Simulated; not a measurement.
# Resistivity from frozen vibrations: Be(0001) with 2 thermally displaced layers, 2x2

How much do lattice vibrations at 300 K scatter the electrons of Be? Layers with random displacements are laid between perfect leads, and the resistance is followed against their length.

Program: an electronic-structure code. Level of theory: plane-wave DFT, PBE, PAW files; ballistic transport by layer matching (Landauer), zero bias; PAW set soft_1. Results are calculated unless marked as measured.

This is a report of a sequence of runs, with most program output left out.

### Step 1. The starting structure

The cell holds 48 atoms: 48 Be. Cell: a = 4.573 Å, b = 4.573 Å, c = 21.500 Å, α = 90.0°, β = 90.0°, γ = 120.0°. It derives from Be. Regions: lead, 40 atoms (40 Be); scattering region, 8 atoms (8 Be). The structure is stacked along c, and the current runs across the ab planes.

### Step 2. With 2 displaced layers

Each atom of 2 layers is moved at random, by amounts drawn from a normal law 0.0598 Å wide in each direction from the Debye model (1440 K) at 300 K. The layers about the cell's end stay perfect and serve as the lead. Disorder leaves little or no symmetry, which makes such runs dear. Energies from -0.05 to 0.05 eV in steps of 0.05 eV are too few for the program's thermal sum, so it prints no conductance; for a metal the transmission near the Fermi level serves, at a fraction of the cost.

The input, input.yaml:

```yaml
crystal:
  lattice:
    - [4.5732, 0.0, 0.0]
    - [-2.2866, 3.9605073766, 0.0]
    - [0.0, 0.0, 21.4998]
  atoms:
    - { symbol: Be, position: [0.1666666667, 0.3333333333, 0.0416666667] }
    - { symbol: Be, position: [0.1666666667, 0.8333333333, 0.0416666667] }
    - { symbol: Be, position: [0.6666666667, 0.3333333333, 0.0416666667] }
    - { symbol: Be, position: [0.6666666667, 0.8333333333, 0.0416666667] }
    - { symbol: Be, position: [0.3333333333, 0.1666666667, 0.125] }
    - { symbol: Be, position: [0.3333333333, 0.6666666667, 0.125] }
    - { symbol: Be, position: [0.8333333333, 0.1666666667, 0.125] }
    - { symbol: Be, position: [0.8333333333, 0.6666666667, 0.125] }
[... 36 atom lines left out ...]
    - { symbol: Be, position: [0.3333333333, 0.1666666667, 0.9583333333] }
    - { symbol: Be, position: [0.3333333333, 0.6666666667, 0.9583333333] }
    - { symbol: Be, position: [0.8333333333, 0.1666666667, 0.9583333333] }
    - { symbol: Be, position: [0.8333333333, 0.6666666667, 0.9583333333] }
kpoints:
  mp_grid: { grid: [6, 6, 1] }
hamiltonian:
  xc: pbe
  pseudopotentials: { kind: paw, paw: { folder: soft_1 } }
scf:
  occupations: { method: fermi_dirac, width: 0.1 }
output:
  transmission:
    leads: [[0, 8]]
    kmesh: [12, 12]
    e_range: [-0.05, 0.05]
    de: 0.05
  write_potential: true
  write_density: true
  volumetric_format: npy
  elf: true
```

Run with:

```sh
> dft run input.yaml --threads 4 --pin off --max-ram 15360MiB --backend cpu --events-out ev --progress --plain --runs-dir out
```

It took 2.1 min on 4 threads of Arm Neoverse V1, shared host; peak memory 1.3 GiB.

Numbers from this step:

```
free energy                                    : -4452.3951 eV
energy at zero smearing                        : -4452.3458 eV
Fermi energy                                   : 8.266 eV
cell area                                      : 18.11 Å²
transmission per spin nearest the Fermi level  : 0.5531
open channels per spin nearest the Fermi level : 0.5556
step of the lead's potential                   : 8.2 meV
```

Per spin. Transmission, zone mean against energy, zero at the Fermi level:

```tsv
energy (eV)	transmission, zone mean
-0.0500	0.553
0.0000	0.553
0.0500	0.428
```

Per spin. The open channels, zone mean, lead by energy, zero at the Fermi level:

```tsv
energy (eV)	open channels, zone mean, lead
-0.0500	0.556
0.0000	0.556
0.0500	0.431
```

Transmission over k1 and k2. At 0.0000 eV from the Fermi level.

Ten even steps from '_' (0.00) to '@' (1.98):
```
++____++++____++@@++++@@
++____++__++____++++++++
__++++________++++__++++
++++______________++++@@
++__++____________++__++
@@______________________
++++__++____________++__
++@@++++______________++
__++++__++++________++++
++++++++++____++__++____
++@@++++@@++____++++____
@@++++__++++@@++++__++++
```
Columns: k1 (b1) from -0.5 to 0.417; rows upwards: k2 (b2) from -0.5 to 0.417.

Open channels over k1 and k2. At 0.0000 eV from the Fermi level.

Ten even steps from '_' (0.00) to '@' (2.00):
```
++____++++____++@@++++@@
++____++__++____++++++++
__++++________++++__++++
++++______________++++@@
++__++____________++__++
@@______________________
++++__++____________++__
++@@++++______________++
__++++__++++________++++
++++++++++____++__++____
++@@++++@@++____++++____
@@++++__++++@@++++__++++
```
Columns: k1 (b1) from -0.5 to 0.417; rows upwards: k2 (b2) from -0.5 to 0.417.

Valence density in the ca plane at fractional y = 0.165, with atoms of Be within 0.2 Å of it. It is the smooth field of the valence electrons, not physical close to the nuclei.

Values in e/Å³, 7 rows by 16 columns, each cell a mean:
```
0.21 0.27 0.27 0.21 0.25 0.28 0.27 0.21 0.30 0.29 0.22 0.25 0.27 0.27 0.20 0.27
0.21 0.27 0.27 0.21 0.26 0.28 0.26 0.21 0.26 0.27 0.22 0.25 0.27 0.27 0.20 0.27
0.25 0.25 0.25 0.25 0.25 0.24 0.24 0.23 0.22 0.23 0.25 0.25 0.25 0.25 0.25 0.25
0.25 0.26 0.26 0.25 0.26 0.26 0.25 0.24 0.24 0.23 0.24 0.25 0.26 0.26 0.24 0.26
0.19 0.28 0.28 0.18 0.25 0.28 0.25 0.17 0.26 0.24 0.18 0.24 0.28 0.27 0.17 0.27
0.24 0.26 0.26 0.24 0.26 0.26 0.26 0.25 0.26 0.23 0.23 0.25 0.26 0.26 0.24 0.26
0.25 0.25 0.25 0.25 0.25 0.25 0.26 0.28 0.27 0.24 0.24 0.25 0.24 0.25 0.25 0.25
```
Columns run along c (16.0 Å, from fractional 0.13 to 0.87 of the cell), rows up along a (4.6 Å). Atoms in or near the plane, at fractional coordinates: Be at (0.29, 0.33), Be at (0.29, 0.83), Be at (0.46, 0.33), Be at (0.46, 0.86), Be at (0.62, 0.33), Be at (0.62, 0.83), Be at (0.79, 0.33), Be at (0.79, 0.83).

Electrostatic potential energy in the ca plane at fractional y = 0.165, with atoms of Be within 0.2 Å of it. With pseudopotentials it is smooth inside the atoms' cores, unlike the true potential.

Ten even steps from '0' (-31 eV) to '9' (8 eV), each cell a mean:
```
25899999843589999962269988996337999998534899
01799999610289999840048999983005999998201699
02799999720389999962269999984116999998302799
67998889976799889987799988998668998899767998
99997689999999768999999977999999986799999997
88998789988999778998899988999889987799988998
35899999843589999973369999996337999998534899
01799999610289999950038999983005999998201699
02799999720389999961148999984116999998302799
67998889876799889986689989998668998899767998
99997679999999768999999867999999986799999997
89998789988999778998899867999889987799988998
```
Columns run along c (16.0 Å, from fractional 0.13 to 0.87 of the cell; values clipped at the 3rd and 97th percentile), rows up along a (4.6 Å). Atoms in or near the plane, at fractional coordinates: Be at (0.29, 0.33), Be at (0.29, 0.83), Be at (0.46, 0.33), Be at (0.46, 0.86), Be at (0.62, 0.33), Be at (0.62, 0.83), Be at (0.79, 0.33), Be at (0.79, 0.83).

ELF in the ca plane at fractional y = 0.165, with atoms of Be within 0.2 Å of it. It is the smooth field of the valence electrons, not physical close to the nuclei.

Ten even steps from '0' (0.00) to '9' (0.77), each cell a mean:
```
12688888621378888841148888874115888887312688
00589998400169999820028999972003899996100489
01689998510278999840037999973004899997101589
45777677754577667764467766776446776677545777
77764357777776435777777534677777753467777775
66775467766777556776677655677667765577766776
13688888621378888851147888874125888887312688
00589998400169999830027999862003899996100489
01689998510279999840027888862004899997101589
35777677744577767764467776775446876777545777
77764347777776435777887634677777753467777774
67775457766776546776678644677667764577766775
```
Columns run along c (16.0 Å, from fractional 0.13 to 0.87 of the cell), rows up along a (4.6 Å). Atoms in or near the plane, at fractional coordinates: Be at (0.29, 0.33), Be at (0.29, 0.83), Be at (0.46, 0.33), Be at (0.46, 0.86), Be at (0.62, 0.33), Be at (0.62, 0.83), Be at (0.79, 0.33), Be at (0.79, 0.83).

Over the solved energies the transmission per spin lies between 0.428 and 0.553, out of 0.514 channels of the lead on average (up to 0.556).

### Step 3. With 6 displaced layers

Each atom of 6 layers is moved at random, by amounts drawn from a normal law 0.0598 Å wide in each direction from the Debye model (1440 K) at 300 K. A fresh draw is used; the growth of the resistance with length is what counts.

System of this step: Be(0001) with 6 thermally displaced layers, 2x2. The cell holds 64 atoms: 64 Be. Its edges and angles: a = 4.573 Å, b = 4.573 Å, c = 28.666 Å, α = 90.0°, β = 90.0°, γ = 120.0°. It derives from Be. Regions: lead, 40 atoms (40 Be); scattering region, 24 atoms (24 Be). The structure is stacked along c, and the current runs across the ab planes.

The input, input.yaml:

```yaml
crystal:
  lattice:
    - [4.5732, 0.0, 0.0]
    - [-2.2866, 3.9605073766, 0.0]
    - [0.0, 0.0, 28.6664]
  atoms:
    - { symbol: Be, position: [0.1666666667, 0.3333333333, 0.03125] }
    - { symbol: Be, position: [0.1666666667, 0.8333333333, 0.03125] }
    - { symbol: Be, position: [0.6666666667, 0.3333333333, 0.03125] }
    - { symbol: Be, position: [0.6666666667, 0.8333333333, 0.03125] }
    - { symbol: Be, position: [0.3333333333, 0.1666666667, 0.09375] }
    - { symbol: Be, position: [0.3333333333, 0.6666666667, 0.09375] }
    - { symbol: Be, position: [0.8333333333, 0.1666666667, 0.09375] }
    - { symbol: Be, position: [0.8333333333, 0.6666666667, 0.09375] }
[... 52 atom lines left out ...]
    - { symbol: Be, position: [0.3333333333, 0.1666666667, 0.96875] }
    - { symbol: Be, position: [0.3333333333, 0.6666666667, 0.96875] }
    - { symbol: Be, position: [0.8333333333, 0.1666666667, 0.96875] }
    - { symbol: Be, position: [0.8333333333, 0.6666666667, 0.96875] }
kpoints:
  mp_grid: { grid: [6, 6, 1] }
hamiltonian:
  xc: pbe
  pseudopotentials: { kind: paw, paw: { folder: soft_1 } }
scf:
  occupations: { method: fermi_dirac, width: 0.1 }
output:
  transmission:
    leads: [[0, 8]]
    kmesh: [12, 12]
    e_range: [-0.05, 0.05]
    de: 0.05
  write_potential: true
  write_density: true
  volumetric_format: npy
```

The job ended after 3.4 min (4 threads; peak memory 2.1 GiB).

Numbers from this step:

```
free energy                                   : -5936.0952 eV
energy at zero smearing                       : -5936.0568 eV
Fermi energy                                  : 8.169 eV
transmission per spin nearest the Fermi level : 0.5329
step of the lead's potential                  : 6.2 meV
```

Per spin. Table of transmission, zone mean by energy, zero at the Fermi level:

```tsv
energy (eV)	transmission, zone mean
-0.0500	0.523
0.0000	0.533
0.0500	0.536
```

Over the solved energies the transmission per spin lies between 0.523 and 0.536, out of 0.556 channels of the lead on average (up to 0.556).

### Step 4. With 10 displaced layers

Each atom of 10 layers is moved at random, by amounts drawn from a normal law 0.0598 Å wide in each direction from the Debye model (1440 K) at 300 K. A fresh draw is used; the growth of the resistance with length is what counts.

System of this step: Be(0001) with 10 thermally displaced layers, 2x2. The cell holds 80 atoms: 80 Be. Cell: a = 4.573 Å, b = 4.573 Å, c = 35.833 Å, α = 90.0°, β = 90.0°, γ = 120.0°. It derives from Be. Regions: lead, 40 atoms (40 Be); scattering region, 40 atoms (40 Be). The structure is stacked along c, and the current runs across the ab planes.

The input, input.yaml:

```yaml
crystal:
  lattice:
    - [4.5732, 0.0, 0.0]
    - [-2.2866, 3.9605073766, 0.0]
    - [0.0, 0.0, 35.833]
  atoms:
    - { symbol: Be, position: [0.1666666667, 0.3333333333, 0.025] }
    - { symbol: Be, position: [0.1666666667, 0.8333333333, 0.025] }
    - { symbol: Be, position: [0.6666666667, 0.3333333333, 0.025] }
    - { symbol: Be, position: [0.6666666667, 0.8333333333, 0.025] }
    - { symbol: Be, position: [0.3333333333, 0.1666666667, 0.075] }
    - { symbol: Be, position: [0.3333333333, 0.6666666667, 0.075] }
    - { symbol: Be, position: [0.8333333333, 0.1666666667, 0.075] }
    - { symbol: Be, position: [0.8333333333, 0.6666666667, 0.075] }
[... 68 atom lines left out ...]
    - { symbol: Be, position: [0.3333333333, 0.1666666667, 0.975] }
    - { symbol: Be, position: [0.3333333333, 0.6666666667, 0.975] }
    - { symbol: Be, position: [0.8333333333, 0.1666666667, 0.975] }
    - { symbol: Be, position: [0.8333333333, 0.6666666667, 0.975] }
kpoints:
  mp_grid: { grid: [6, 6, 1] }
hamiltonian:
  xc: pbe
  pseudopotentials: { kind: paw, paw: { folder: soft_1 } }
scf:
  occupations: { method: fermi_dirac, width: 0.1 }
output:
  transmission:
    leads: [[0, 8]]
    kmesh: [12, 12]
    e_range: [-0.05, 0.05]
    de: 0.05
  write_potential: true
  write_density: true
  volumetric_format: npy
```

Run time: 4.8 min. Hardware: 4 threads; peak memory 3 GiB; 17 min of CPU time.

This step gave:

- free energy: -7419.6576 eV
- energy at zero smearing: -7419.6094 eV
- Fermi energy: 8.119 eV
- transmission per spin nearest the Fermi level: 0.4547
- open channels per spin nearest the Fermi level: 0.4722
- step of the lead's potential: 3.6 meV

Per spin. Transmission, zone mean against energy, zero at the Fermi level:

```tsv
energy (eV)	transmission, zone mean
-0.0500	0.527
0.0000	0.455
0.0500	0.535
```

Over the solved energies the transmission per spin lies between 0.455 and 0.535, out of 0.528 channels of the lead on average (up to 0.556).

### Step 5. Resistance against length

This step: plane-wave DFT, PBE, PAW files; ballistic transport by layer matching (Landauer), zero bias; resistivity from the slope of the area resistance; PAW set soft_1.

Numbers from this step:

```
resistivity           : 12.10 µΩ cm
intercept             : 0.007822 fΩ m²
scatter about the fit : 0.04296 fΩ m²
```

Resistance, by row:

```tsv
run	length (Å)	T	channels N	RA (fΩ m²)
n2	3.583	0.5116	0.5139	0.02079
n6	10.75	0.5305	0.5556	0.1986
n10	17.92	0.5056	0.5278	0.1942
```

The area resistance by length of the displaced region:

```tsv
length of the displaced region (Å)	area resistance (fΩ m²)
3.58	0.0208
10.75	0.199
17.92	0.194
```

The area resistance goes from 0.021 to 0.19 fΩ m² between 3.6 and 17.9 Å, a slope of 12 µΩ cm.

By hand from the end points: (0.1942 − 0.02079) fΩ m² / (17.92 − 3.58) Å = 12 µΩ cm, since 1 fΩ m² per Å is 1000 µΩ cm.

### Step 6. What came out

```json
{"resistivity from the slope": "12.1 µΩ cm", "area resistance over 3.58 Å": "0.0208 fΩ m²", "area resistance over 10.7 Å": "0.199 fΩ m²", "area resistance over 17.9 Å": "0.194 fΩ m²"}
```

**Reading.** The slope gives 12 µΩ cm. The points scatter by 0.043 fΩ m² about the line, with one random draw a length in a 2x2 cell, so the slope is a rough value. The mean square of the displacements drawn is 0.73, 0.99 and 0.93 of the nominal one at the three lengths; with each resistance scaled back by that, the slope is 13 µΩ cm, the value used below. The lead's own channel count moves between the runs (0.514, 0.556 and 0.528), which shifts RA and the slope too. The current runs along the hexagonal axis, while the measured value below is not for that direction. Read with a model of isotropic scattering on a spherical Fermi surface and the lead's 0.22×10¹⁵ S/m², this slope means a mean free path near 335 Å; over these lengths the model's slope is 1.24 times its bulk resistivity, which would be 10 µΩ cm. This far under the Debye temperature the model doesn't describe a real metal: frozen displacements count zero-point motion as scattering and turn electrons through all angles, while in the metal the short-wave phonons freeze out. The measured value is 3.76 µΩ cm (CRC Handbook of Chemistry and Physics, 84th ed., 2003, Electrical Resistivity of Pure Metals); the scaled slope is 3.4 times that and the corrected value 2.7: clearly high.

[Logs are printed without paths, hosts, clocks, repeated set-up lines and the standing remarks that a program may print on its own settings, such as how far it seeks lower states.]

[Hosts, paths, dates, database ids (printed as entryN), source tags and the programs' standing remarks are cut or masked in the printed files.]
